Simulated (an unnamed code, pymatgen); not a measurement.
**From a powder pattern to the unit cell**

Radiation: Cu Kα1 X-rays, λ = 1.54056 Å. One phase. It contains Ba, Sn, Sc and H.

Simulated with pymatgen: kinematic powder X-ray diffraction, neutral independent atoms without anomalous dispersion, Lorentz-polarisation factor of an unpolarised beam without monochromator; no thermal factor. The library's third form-factor coefficient of Sn was corrected from 2.118 to 2.78. Listed are all lines between 10° and 65°, the first 14.

2θ in degrees (relative intensity): 19.528 (0.9), 20.619 (14), 28.547 (100), 36.115 (47), 39.654 (12), 41.383 (0.7), 41.946 (2.3), 45.101 (3.8), 46.665 (25), 54.708 (28), 56.522 (2.0), 59.090 (1.8), 60.390 (23), 64.944 (8.1)

**Task.** Index the lines, give the cell and say what the absences tell of the space group.

The lines index on hexagonal axes, where 1/d² = 4(h² + hk + k²)/(3a²) + l²/c². Least squares over the listed lines gives 4/(3a²) = 0.053979 and 1/c² = 0.048474 Å⁻².

| 2θ (°) | 1/d² obs | hkl | 1/d² calc |
| --- | --- | --- | --- |
| 19.528 | 0.04847 | 001 | 0.04847 |
| 20.619 | 0.05398 | 100 | 0.05398 |
| 28.547 | 0.10245 | 101 | 0.10245 |
| 36.115 | 0.16194 | 110 | 0.16194 |
| 39.654 | 0.19389 | 002 | 0.19389 |
| 41.383 | 0.21042 | 111 | 0.21041 |
| 41.946 | 0.21592 | 200 | 0.21592 |
| 45.101 | 0.24787 | 102 | 0.24787 |
| 46.665 | 0.26439 | 201 | 0.26439 |
| 54.708 | 0.35584 | 112 | 0.35583 |
| 56.522 | 0.37785 | 210 | 0.37785 |
| 59.090 | 0.40981 | 202 | 0.40981 |
| 60.390 | 0.42633 | 211 | 0.42633 |
| 64.944 | 0.48581 | 300 | 0.48581 |

Cell: a = 4.9700 Å, c = 4.5420 Å; volume 97.2 Å³.

In the true structure no condition holds for general hkl: the lattice is primitive. The space group sets no further condition on zones or rows. Absences alone leave P3, P-3, P312, P321, P3m1, P31m, P-31m, P-3m1, P6, P-6, P6/m, P622, P6mm, P-6m2, P-62m and P6/mmm; intensities must choose among them.

The lines alone don't give the cell's content. In the model, 1 formula unit of BaScSnH fills the cell, 24.3 Å³ a site, density 5.16 g/cm³.

Structure used (BaScSnH, P-6m2 (no. 187)):

```csv
site,atom,x,y,z
1b,Ba,0,0,1/2
1c,Sn,1/3,2/3,0
1e,Sc,2/3,1/3,0
1f,H,2/3,1/3,1/2
```

A made-up structure: cell and coordinates come from a PBEsol relaxation of a made-up starting structure.

Run times and hardware (BaScSnH), all on 4 threads of Arm Neoverse V2, shared host:

| program | run | level | atoms | k-mesh | cutoff | wall time |
| --- | --- | --- | --- | --- | --- | --- |
| pymatgen | X-ray powder pattern | – | – | – | – | 1.2 s |
| unnamed code | cell relaxation | PBEsol | 4 | 7×7×5 | 420 eV | 18 s |

[Logs are printed without paths, hosts, clocks, repeated set-up lines and the standing remarks that a program may print on its own settings, such as how far it seeks lower states.]

[A formula made up here can match a known compound.]
